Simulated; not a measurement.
# Simulated STM of Cr2CO2 MXene, 2 layers, AA, part 2 of 3

Aim: Tersoff-Hamann images and vacuum spectra of Cr2CO2 MXene, 2 layers, AA.

Plane-wave DFT, PBE-D3(BJ), built-in PAW (the session's first sound run).

So far. Step 2 (Relaxing the slab): The lattice constant a goes from 2.836 to 2.877 Å.

## (3) Band densities for the images

This step: plane-wave DFT, PBE-D3(BJ), built-in PAW; Tersoff-Hamann images.

In the Tersoff-Hamann model the current follows the density of the states between the Fermi level and the bias, at the tip's place. That density is a faint tail, so the mesh is dense, empty bands are added and converged tightly, and narrow windows give the spectrum.

The cell differs from the one that the last finished run ended in (c 53.618 → 28.393 Å).

The input, input.yaml:

```yaml
crystal:
  lattice:
    - [2.877491008, 0.0, 0.0]
    - [-1.438745504, 2.4919803121, 0.0]
    - [0.0, 0.0, 28.3926503559]
  atoms:
    - { symbol: O, position: [0.3333333333, 0.6666666667, 0.2993732495] }
    - { symbol: Cr, position: [0.6666666667, 0.3333333333, 0.3321575779], spin: 1.71 }
    - { symbol: C, position: [0.0, 0.0, 0.3770441537], spin: -0.21 }
    - { symbol: Cr, position: [0.3333333333, 0.6666666667, 0.4219458208], spin: 1.71 }
    - { symbol: O, position: [0.6666666667, 0.3333333333, 0.4545751677], spin: -0.01 }
    - { symbol: O, position: [0.3333333333, 0.6666666667, 0.5454248323], spin: -0.01 }
    - { symbol: Cr, position: [0.6666666667, 0.3333333333, 0.5780541792], spin: 1.71 }
    - { symbol: C, position: [0.0, 0.0, 0.6229558463], spin: -0.21 }
    - { symbol: Cr, position: [0.3333333333, 0.6666666667, 0.6678424221], spin: 1.71 }
    - { symbol: O, position: [0.6666666667, 0.3333333333, 0.7006267505] }
magnetization:
  spin_polarized: true
kpoints:
  mp_grid: { grid: [24, 24, 1] }
hamiltonian:
  xc: pbe
  dispersion: d3bj
scf:
  occupations: { method: fermi_dirac, width: 0.05 }
  convergence: { dr2_threshold: 1.0e-09 }
  n_extra_bands: 18
efield:
  axis: 3
  dipole_correction: true
  ramp_position: 0.97
  ramp_width: 0.06
output:
  band_densities:
    - { e_range: [-1.2, 0] }
    - { e_range: [-2.0, 0] }
    - { e_range: [-2.8, 0] }
    - { e_range: [0, 1.2] }
    - { e_range: [0, 2.0] }
    - { e_range: [0, 2.8] }
    - { e_range: [-3.0, -2.8] }
    - { e_range: [-2.8, -2.6] }
    - { e_range: [-2.6, -2.4] }
    - { e_range: [-2.4, -2.2] }
    - { e_range: [-2.2, -2.0] }
    - { e_range: [-2.0, -1.8] }
    - { e_range: [-1.8, -1.6] }
    - { e_range: [-1.6, -1.4] }
    - { e_range: [-1.4, -1.2] }
    - { e_range: [-1.2, -1.0] }
    - { e_range: [-1.0, -0.8] }
    - { e_range: [-0.8, -0.6] }
    - { e_range: [-0.6, -0.4] }
    - { e_range: [-0.4, -0.2] }
    - { e_range: [-0.2, 0.0] }
    - { e_range: [0.0, 0.2] }
    - { e_range: [0.2, 0.4] }
    - { e_range: [0.4, 0.6] }
    - { e_range: [0.6, 0.8] }
    - { e_range: [0.8, 1.0] }
    - { e_range: [1.0, 1.2] }
    - { e_range: [1.2, 1.4] }
    - { e_range: [1.4, 1.6] }
    - { e_range: [1.6, 1.8] }
    - { e_range: [1.8, 2.0] }
    - { e_range: [2.0, 2.2] }
    - { e_range: [2.2, 2.4] }
    - { e_range: [2.4, 2.6] }
    - { e_range: [2.6, 2.8] }
    - { e_range: [2.8, 3.0] }
  band_residual_tolerance: 0.0001
  dos: { projected: true, e_range: [-5, 4] }
  write_potential: true
  write_density: true
  volumetric_format: npy
```

On the command line:

```
$ dft run input.yaml --threads 4 --pin off --max-ram 6144MiB --backend cpu --events-out ev --progress --plain --runs-dir out
```

Numbers of over 12 decimals in the logs are rounded to 6 here.

What it wrote:

```text
[...]
Crystal: 10 atoms, lattice volume = 203.594 Å³
Basis set: ecut = 420 eV, 3983 PW (Γ)
Bands: 62, of which v1, the nominal top of the filled ones, is band 44 counted from 1 (43 counted from 0)
Symmetry: 6 space group operations
k-points: 61 of 576 (time reversal used)
[...]
Starting moments: Σ|m| = 7.28 μB on 8 of 10 sites
[...]
SCF iter   1: F=—  HF=-16282.833744 eV  |F-HF|=—  |Δ(HF+E_count)|=         —  Δρ=1.01e-1 (↑1.01e-1 ↓6.38e-2)  dr2=6.13e1  dr2_m=1.33e0  M=3.552 μB ∫|m|=3.879 μB  β_m=0.67  ethr=3.10e-3  p=-0.000 e·Å  D=-5.57e-14 V/Å  ΔV_dip=0.00 eV  dr2_dipole=2.92e-7  V_vac-E_F(+/−)=5.42/5.42 eV  ⟨swp⟩=9.4  Hψ=35769  notcnv=0  defer=70
[...]
efield: sawtooth ramp at fractional position 0.9700 (set: `efield.ramp_position`, or a place that a band, a saddle search or an elastic batch's reference lends), width 0.0600; the density the first Hamiltonian is built on has a dipole p = -0.000 e·Å; the dipole correction subtracts the counter field D = -5.57e-14 V/Å, which shifts the + side's vacuum level by +0.00 eV against the − side's; the planar-averaged density in the ramp window peaks in size at 2.0e-6 e/Å³
[...]
SCF iter   2: F=—  HF=-16280.013660 eV  |F-HF|=—  |Δ(HF+E_count)|=    2.82e0  Δρ=3.94e-2 (↑3.92e-2 ↓3.94e-2)  dr2=1.65e1  dr2_m=4.34e-2  M=3.954 μB ∫|m|=4.416 μB  β_m=0.42  ethr=3.10e-3  p=0.000 e·Å  D=6.27e-5 V/Å  ΔV_dip=-0.00 eV  dr2_dipole=4.31e-6  V_vac-E_F(+/−)=5.94/5.94 eV  ⟨swp⟩=3.9  Hψ=18337  notcnv=0  defer=626
density mixer auto → msr1: a metal under ldos (density of states about μ 2.31 of a free-electron gas's, 20 screened modes)
SCF iter   3: F=—  HF=-16282.909796 eV  |F-HF|=—  |Δ(HF+E_count)|=    2.90e0  Δρ=4.40e-2 (↑4.40e-2 ↓3.82e-2)  dr2=8.01e-1  dr2_m=3.00e0  M=6.497 μB ∫|m|=7.287 μB  β_m=0.71  ethr=3.10e-3  p=0.000 e·Å  D=2.26e-5 V/Å  ΔV_dip=-0.00 eV  dr2_dipole=2.89e-6  V_vac-E_F(+/−)=6.79/6.80 eV  ⟨swp⟩=3.6  Hψ=19990  notcnv=0  defer=596
[...]
SCF iter  15: F=-16283.734961 eV  HF=-16283.734961 eV  |F-HF|=5.64e-11  |Δ(HF+E_count)|=  2.91e-11  Δρ=6.44e-8 (↑6.44e-8 ↓5.20e-8)  dr2=1.83e-11  dr2_m=1.59e-12  M=7.921 μB ∫|m|=9.060 μB  ethr=1.00e-12  p=0.000 e·Å  D=9.95e-10 V/Å  ΔV_dip=-0.00 eV  dr2_dipole=4.97e-14  V_vac-E_F(+/−)=6.24/6.24 eV  ⟨swp⟩=16.6  Hψ=33430  notcnv=0
SCF 1 converged in 15 iterations: F = -16283.734961 eV  dr2 = 1.83e-11
[...]
NSCF: frozen V_eff on 61 k-points
efield: sawtooth ramp at fractional position 0.9700 (kept from the solve that this one continues, or follows in the run), width 0.0600; the density the first Hamiltonian is built on has a dipole p = 0.000 e·Å; the dipole correction subtracts the counter field D = 9.95e-10 V/Å, which shifts the + side's vacuum level by -0.00 eV against the − side's; the planar-averaged density in the ramp window peaks in size at 2.4e-6 e/Å³
SCF converged after 15 iterations
Magnetization: 7.9205 μB (47.9603 up, 40.0397 down)
Absolute magnetization: 9.0633 μB (∫|ρ↑−ρ↓|, with the PAW one-centre terms)
[...]
Per-site moments (μB) at R_I (Å): [(-0.00380573, 0.785532), (1.713782, 0.785532), (-0.209777, 0.863713), (1.713340, 0.784647), (-0.00523624, 0.784647), (-0.00523624, 0.784647), (1.713340, 0.784647), (-0.209777, 0.863713), (1.713782, 0.785532), (-0.00380572, 0.785532)]
Free energy (F): -16283.734961 eV
[...]
Internal energy: -16283.693399 eV  (E = F + TS)
E sigma→0 (E₀):  -16283.714180 eV
Entropy (-TS):   -0.041562 eV (-4.156 meV/atom)
Fermi energy:    2.749420 eV
Dipole field:    D = -0.000000 V/Å  (p = -0.000000 e·Å, saw-weighted, corrected)
Work function:   Φ+ = 6.2427 eV   Φ− = 6.2428 eV
Levels:          The Fermi level and band energies are counted from a zero that moves with the ramp; work functions are not
[...]
--- Band table (eV; the first three rows and the last of 122) ---
  k-point 0 ↑: bands = [... 40 lower, 1.4845, 1.4845, 1.4894, 1.4894, 2.3688, 2.3688, 2.3802, 2.3846, ... 14 higher]
  k-point 1 ↑: bands = [... 40 lower, 1.4646, 1.4830, 1.4885, 1.5223, 2.1858, 2.2261, 2.4354, 2.4509, ... 14 higher]
  k-point 2 ↑: bands = [... 40 lower, 1.4473, 1.4754, 1.4819, 1.6367, 2.0765, 2.1026, 2.5958, 2.6114, ... 14 higher]
  k-point 60 ↓: bands = [... 40 lower, 3.6163, 3.6188, 4.0613, 4.0613, 4.0663, 4.0663, 4.7757, 4.7810, ... 14 higher]
--- Band densities, each state counted as filled ---
  window                                       electrons  max residual (eV)  cut levels
  e_range: [-1.2, 0]                 5.850694 + 0.220486             4.0e-6           0
  e_range: [-2, 0]                   8.211806 + 1.078125             4.0e-6           0
  e_range: [-2.8, 0]                 9.774306 + 3.130208             4.0e-6           0
  e_range: [0, 1.2]                  4.152778 + 3.494792             4.0e-5           0
  e_range: [0, 2]                    6.451389 + 8.272569             4.0e-5           0
  e_range: [0, 2.8]                 7.954861 + 13.689236             4.0e-5           0
  e_range: [-3, -2.8]                0.656250 + 0.416667             2.7e-6           0
  e_range: [-2.8, -2.6]              0.760417 + 0.588542             2.3e-6           0
  e_range: [-2.6, -2.4]              0.385417 + 0.598958             3.0e-6           0
  e_range: [-2.4, -2.2]              0.270833 + 0.406250             3.1e-6           0
  e_range: [-2.2, -2]                0.145833 + 0.458333             3.3e-6           0
  e_range: [-2, -1.8]                0.152778 + 0.187500             2.2e-6           0
  e_range: [-1.8, -1.6]              0.105903 + 0.262153             3.1e-6           0
  e_range: [-1.6, -1.4]              0.500000 + 0.281250             3.6e-6           0
  e_range: [-1.4, -1.2]              1.602431 + 0.126736             3.7e-6           0
  e_range: [-1.2, -1]                0.479167 + 0.083333             3.5e-6           0
  e_range: [-1, -0.8]                1.666667 + 0.052083             3.5e-6           0
  e_range: [-0.8, -0.6]              1.812500 + 0.031250             3.6e-6           0
  e_range: [-0.6, -0.4]              0.687500 + 0.024306             3.6e-6           0
  e_range: [-0.4, -0.2]              0.581597 + 0.003472             3.5e-6           0
  e_range: [-0.2, 0]                 0.623264 + 0.026042             4.0e-6           0
  e_range: [0, 0.2]                  1.187500 + 0.182292             4.7e-6           0
  e_range: [0.2, 0.4]                1.423611 + 0.402778             1.0e-5           0
  e_range: [0.4, 0.6]                1.135417 + 0.885417             3.5e-5           0
  e_range: [0.6, 0.8]                0.406250 + 0.447917             4.0e-5           0
  e_range: [0.8, 1]                  0.000000 + 0.381944             3.3e-5           0
  e_range: [1, 1.2]                  0.000000 + 1.194444             3.5e-5           0
  e_range: [1.2, 1.4]                0.135417 + 1.809028             3.2e-5           0
  e_range: [1.4, 1.6]                1.270833 + 0.781250             3.1e-5           0
  e_range: [1.6, 1.8]                0.736111 + 0.427083             1.8e-5           0
  e_range: [1.8, 2]                  0.156250 + 1.760417             3.1e-5           0
  e_range: [2, 2.2]                  0.086806 + 1.631944             2.8e-5           0
  e_range: [2.2, 2.4]                0.104167 + 2.069444             3.3e-5           0
  e_range: [2.4, 2.6]                0.822917 + 0.239583             2.0e-5           0
  e_range: [2.6, 2.8]                0.489583 + 1.475694             2.2e-5           0
  e_range: [2.8, 3]                  0.201389 + 0.541667             2.6e-6           0
```

Elapsed: 1.9 min, on 4 threads of Arm Neoverse V2, shared host; peak memory 1.8 GiB; 7.5 min of CPU time.

Reading the cycles: dr2 is the Hartree energy of the density residual (eV), the measure of convergence; HF is the Harris–Foulkes estimate of the energy, which meets the free energy F at convergence.

Numbers from this step:

* energy at zero smearing: -16283.7142 eV
* total moment: 7.921 μB
* work function, upper face: 6.243 eV
* dipole along the normal: -3.33e-7 e·Å
* decay constant at -1.2 V: 1.444 Å⁻¹
* decay constant at -2 V: 1.451 Å⁻¹
* decay constant at -2.8 V: 1.471 Å⁻¹
* decay constant at +1.2 V: 1.334 Å⁻¹
* decay constant at +2 V: 1.235 Å⁻¹
* decay constant at +2.8 V: 1.178 Å⁻¹

Tip height over the top atom over a1 and a2. Constant current at the density 1.397e-06 e/Å^3, sample bias +1.2 V, tip polarisation 0.4 along the up spin.

Ten even steps from '_' (3.978 Å) to '@' (4.028 Å):
```
::::::::------------------------::::::::
::::::::::::::::::::::::::::::::::::::::
--::::::::................::::::::------
----::::......______......::::----------
----::....____________....::----========
==--::....__________....::--====++++++==
==--::..____________..::--==++++****++++
==--::..__________..::--==++****##****++
==--::..________..::--==++**########**++
==--::....__....::--==**##%%%%%%%%%%##**
==--::........::--==**##%%%%@@@@%%%%##**
==--::......::--==++##%%@@@@@@@@@@%%##++
==--::::::::--==++**%%%%@@@@@@@@%%%%**++
==--::::::--==++**##%%@@@@@@@@@@%%##**++
----::::----==++**##%%@@@@@@@@%%##**++==
--::::::--==++**####%%%%@@%%%%####**++==
--::::----==++****##%%%%%%%%##****++==--
::::::----==++++****######****++++==----
::::::----====++++++****++++++====----::
::::::------==================------::::
```
Columns: a1 from 0 to 0.95; rows upwards: a2 from 0 to 0.95.

Tip height over the top atom over a1 and a2. Constant current at the density 5.816e-06 e/Å^3, sample bias +2.8 V, tip polarisation 0.4 along the up spin.

Ten even steps from '0' (3.988 Å) to '9' (4.019 Å):
```
11122223333332222111
11122222222222221111
22211111111111122222
22211100000111222222
32211000000112233333
32210000000122344444
33210000001233455554
43210000012345566655
43210000123456777765
43210001234567888765
43211112345678998765
43211123456789998765
32211223567899998765
32212234578999998754
32222345678999987654
22122345678888876543
21122345677777765432
11122345566666554322
11122344555555443221
11122333444443332211
```
Columns: a1 from 0 to 0.95; rows upwards: a2 from 0 to 0.95.

Tip height over the top atom over a1 and a2. Constant current at the density 6.713e-05 e/Å^3, sample bias -2.8 V, tip polarisation 0.4 along the up spin.

Ten even steps from '0' (2.28 Å) to '9' (2.66 Å):
```
33333444555544433333
33333333333333333333
33332222222222333333
43322211111222334444
44322100001223445555
54321000001234556665
54321000012345667766
65321000123566777776
65321001235677888877
65321112356788999887
65322223567889999887
64322234678899999887
54322345678999999876
54333456789999999876
43333456789999998765
43334567789999987765
33334567788888877654
33334566778887766543
33334556677776655433
23334455666665544333
```
Columns: a1 from 0 to 0.95; rows upwards: a2 from 0 to 0.95.

Tip height over the top atom over a1 and a2. Constant current at the density 7.269e-07 e/Å^3, sample bias -2 V, tip polarisation 0.4 along the up spin.

Values in Å, 12 rows by 16 columns, each cell a mean:
```
3.992 3.992 3.991 3.991 3.990 3.989 3.989 3.989 3.989 3.990 3.990 3.990 3.991 3.992 3.992 3.992
3.993 3.991 3.988 3.984 3.980 3.977 3.976 3.975 3.977 3.980 3.983 3.987 3.991 3.993 3.995 3.995
3.995 3.990 3.984 3.978 3.971 3.967 3.966 3.967 3.971 3.977 3.984 3.989 3.996 3.999 4.000 3.999
3.998 3.989 3.980 3.972 3.964 3.961 3.962 3.966 3.974 3.984 3.992 4.001 4.007 4.010 4.009 4.006
3.999 3.989 3.979 3.970 3.964 3.963 3.967 3.974 3.986 3.996 4.006 4.014 4.019 4.019 4.016 4.010
4.001 3.989 3.979 3.971 3.969 3.971 3.978 3.987 4.001 4.011 4.021 4.027 4.029 4.028 4.022 4.013
4.000 3.990 3.981 3.977 3.978 3.984 3.993 4.004 4.017 4.027 4.034 4.037 4.037 4.032 4.024 4.013
3.998 3.990 3.985 3.984 3.988 3.995 4.005 4.016 4.028 4.035 4.040 4.041 4.037 4.031 4.021 4.011
3.997 3.991 3.989 3.990 3.996 4.005 4.014 4.023 4.032 4.037 4.040 4.038 4.032 4.025 4.016 4.007
3.994 3.992 3.992 3.995 4.002 4.010 4.017 4.024 4.030 4.032 4.032 4.028 4.022 4.015 4.007 4.000
3.992 3.992 3.994 3.997 4.003 4.008 4.013 4.017 4.020 4.020 4.019 4.016 4.010 4.005 4.000 3.996
3.992 3.992 3.994 3.996 3.999 4.002 4.004 4.005 4.006 4.006 4.004 4.002 3.999 3.996 3.994 3.993
```
Columns: a1 from 0 to 0.95; rows upwards: a2 from 0 to 0.95.

Density over a1 and a2. Constant height 4 Å over the top atom, sample bias +2.8 V, tip polarisation 0.4 along the up spin.

Ten even steps from '0' (5.66 × 1e-6 e/Å³) to '9' (6.09 × 1e-6 e/Å³):
```
11122222333322222111
11112222222222211111
22111111111111112222
22211100000111222222
22211000000112223333
32210000000122334443
32210000001223445544
43210000012344566654
43210000123456677665
43210001234567888765
43211112345678998765
42211122456789998765
32211223467899998764
32212234568999998654
22112234678999987643
22122345678888876543
21122345667777665432
11122344566666544322
11122334455554433221
11122233444443322211
```
Columns: a1 from 0 to 0.95; rows upwards: a2 from 0 to 0.95.

The local density of states 4 A over the top atom by energy, zero at the Fermi level; values in e/(Å³ eV):

| energy (eV) | mean over the cell | over O (atom 10) | over Cr (atom 9) | over C (atom 8) |
| --- | --- | --- | --- | --- |
| -2.90 | 6.7e-8 | 1.0e-7 | 4.0e-8 | 6.2e-8 |
| -2.70 | 8.0e-8 | 1.3e-7 | 3.5e-8 | 7.7e-8 |
| -2.30 | 3.1e-8 | 4.3e-8 | 2.3e-8 | 2.8e-8 |
| -2.10 | 3.5e-8 | 4.5e-8 | 2.8e-8 | 3.1e-8 |
| -1.70 | 2.6e-7 | 2.8e-7 | 2.5e-7 | 2.5e-7 |
| -1.50 | 5.8e-7 | 6.3e-7 | 5.5e-7 | 5.7e-7 |
| -1.10 | 4.8e-7 | 5.2e-7 | 4.6e-7 | 4.7e-7 |
| -0.90 | 4.1e-7 | 4.8e-7 | 3.5e-7 | 4.0e-7 |
| -0.50 | 5.0e-8 | 5.9e-8 | 4.4e-8 | 4.5e-8 |
| -0.30 | 4.1e-8 | 5.8e-8 | 2.8e-8 | 3.8e-8 |
| -0.10 | 1.5e-7 | 1.8e-7 | 1.3e-7 | 1.5e-7 |
| 0.30 | 1.1e-6 | 1.2e-6 | 1.0e-6 | 1.1e-6 |
| 0.50 | 2.1e-6 | 2.3e-6 | 2.0e-6 | 2.0e-6 |
| 0.90 | 2.3e-7 | 2.3e-7 | 2.3e-7 | 2.3e-7 |
| 1.10 | 4.2e-7 | 4.2e-7 | 3.9e-7 | 4.4e-7 |
| 1.50 | 2.5e-6 | 2.7e-6 | 2.4e-6 | 2.6e-6 |
| 1.70 | 3.7e-6 | 3.7e-6 | 3.6e-6 | 3.7e-6 |
| 2.10 | 1.9e-6 | 2.1e-6 | 1.9e-6 | 1.9e-6 |
| 2.30 | 2.9e-6 | 3.2e-6 | 2.8e-6 | 2.8e-6 |
| 2.70 | 8.8e-6 | 9.0e-6 | 8.7e-6 | 8.8e-6 |
| 2.90 | 4.9e-6 | 5.0e-6 | 4.8e-6 | 4.9e-6 |

Spin polarisation of the vacuum states at 4 A against energy, zero at the Fermi level:

| energy (eV) | mean over the cell | over O (atom 10) | over Cr (atom 9) | over C (atom 8) |
| --- | --- | --- | --- | --- |
| -2.90 | 0.0281 | 0.0484 | -0.198 | 0.144 |
| -2.70 | -0.189 | -0.158 | -0.327 | -0.179 |
| -2.50 | -0.654 | -0.640 | -0.603 | -0.704 |
| -2.30 | -0.169 | -0.171 | -0.105 | -0.220 |
| -1.90 | 0.0935 | 0.0391 | 0.155 | 0.106 |
| -1.70 | -0.0688 | -0.0916 | -0.0521 | -0.0607 |
| -1.50 | -0.354 | -0.330 | -0.396 | -0.340 |
| -1.30 | -0.0964 | -0.0633 | -0.158 | -0.0741 |
| -1.10 | 0.917 | 0.918 | 0.914 | 0.918 |
| -0.90 | 0.997 | 0.998 | 0.996 | 0.997 |
| -0.50 | 1.000 | 1.000 | 1.000 | 1 |
| -0.30 | 1.000 | 1.000 | 1 | 1 |
| -0.10 | 0.914 | 0.893 | 0.971 | 0.890 |
| 0.10 | 0.864 | 0.834 | 0.930 | 0.835 |
| 0.30 | 0.607 | 0.589 | 0.664 | 0.572 |
| 0.50 | 0.643 | 0.646 | 0.657 | 0.624 |
| 0.90 | -1 | -1 | -1 | -1 |
| 1.10 | -1 | -1 | -1 | -1 |
| 1.30 | -0.979 | -0.972 | -0.996 | -0.972 |
| 1.50 | 0.382 | 0.390 | 0.361 | 0.392 |
| 1.70 | 0.330 | 0.326 | 0.329 | 0.334 |
| 1.90 | -0.206 | -0.224 | -0.198 | -0.196 |
| 2.30 | -0.527 | -0.562 | -0.504 | -0.512 |
| 2.50 | 0.963 | 0.951 | 0.991 | 0.948 |
| 2.70 | -0.835 | -0.841 | -0.825 | -0.839 |
| 2.90 | -0.953 | -0.962 | -0.952 | -0.946 |

States from 0 to 1.2 eV. The planar mean of the window's density by height over the top atom:

| height over the top atom (Å) | planar mean of the window's density (e/Å³) |
| --- | --- |
| 1.50 | 9.8e-4 |
| 1.75 | 4.9e-4 |
| 2.00 | 2.5e-4 |
| 2.25 | 1.3e-4 |
| 2.50 | 6.4e-5 |
| 2.75 | 3.3e-5 |
| 3.00 | 1.7e-5 |
| 3.25 | 8.6e-6 |
| 3.50 | 4.4e-6 |
| 3.75 | 2.2e-6 |
| 4.00 | 1.2e-6 |
| 4.25 | 5.9e-7 |
| 4.50 | 3.0e-7 |
| 4.75 | 1.6e-7 |
| 5.00 | 8.1e-8 |
| 5.25 | 4.2e-8 |
| 5.50 | 2.2e-8 |
| 5.75 | 1.1e-8 |
| 6.00 | 5.9e-9 |
| 6.25 | 3.1e-9 |
| 6.50 | 1.6e-9 |
| 6.75 | 8.4e-10 |

Projected DOS per atom over height of the atomic layer and energy from the Fermi level. Layers: O Cr C Cr O O Cr C Cr O from below.

Values in states/eV, 22 rows by 10 columns, each cell a mean:
```
0.16 0.66 0.59 0.66 0.16 0.16 0.66 0.59 0.66 0.16
0.11 0.36 0.39 0.36 0.11 0.11 0.36 0.39 0.36 0.11
0.20 0.60 0.19 0.60 0.20 0.20 0.60 0.19 0.60 0.20
0.36 1.32 0.53 1.32 0.36 0.36 1.32 0.53 1.32 0.36
0.25 1.96 0.48 1.94 0.25 0.25 1.94 0.48 1.96 0.25
0.36 1.42 0.16 1.43 0.37 0.37 1.43 0.16 1.42 0.36
0.28 2.01 0.10 2.02 0.27 0.27 2.02 0.10 2.01 0.28
0.05 0.57 0.06 0.56 0.05 0.05 0.56 0.06 0.57 0.05
0.43 1.56 0.72 1.55 0.42 0.42 1.55 0.72 1.56 0.43
0.27 0.90 0.47 0.91 0.26 0.26 0.91 0.47 0.90 0.27
0.11 0.69 0.13 0.68 0.11 0.11 0.68 0.13 0.69 0.11
0.28 1.55 0.16 1.58 0.28 0.28 1.58 0.16 1.55 0.28
0.27 1.05 0.23 1.00 0.25 0.25 1.00 0.23 1.05 0.27
0.25 0.52 0.31 0.55 0.25 0.25 0.55 0.31 0.52 0.25
0.14 0.24 0.35 0.24 0.14 0.14 0.24 0.35 0.24 0.14
0.29 0.35 0.71 0.35 0.28 0.28 0.35 0.71 0.35 0.29
0.52 0.51 1.01 0.52 0.51 0.51 0.52 1.01 0.51 0.52
0.46 0.38 0.69 0.39 0.49 0.49 0.39 0.69 0.38 0.46
0.51 0.34 0.50 0.35 0.53 0.53 0.35 0.50 0.34 0.51
0.52 0.37 0.34 0.39 0.54 0.54 0.39 0.34 0.37 0.52
1.32 0.48 0.29 0.42 1.11 1.11 0.42 0.29 0.48 1.32
2.10 0.97 0.44 0.91 2.04 2.04 0.91 0.44 0.97 2.10
```
Columns: height of the atomic layer (Å) from 8.5 to 19.9 (not evenly spaced); rows upwards: energy from the Fermi level (eV) from -4.97 to 3.92.

(Continued in part 3 of 3.)

[Logs are printed without paths, hosts, clocks, repeated set-up lines and the standing remarks that a program may print on its own settings, such as how far it seeks lower states.]

[Hosts, paths, dates, database ids (printed as entryN), source tags and the programs' standing remarks are cut or masked in the printed files.]
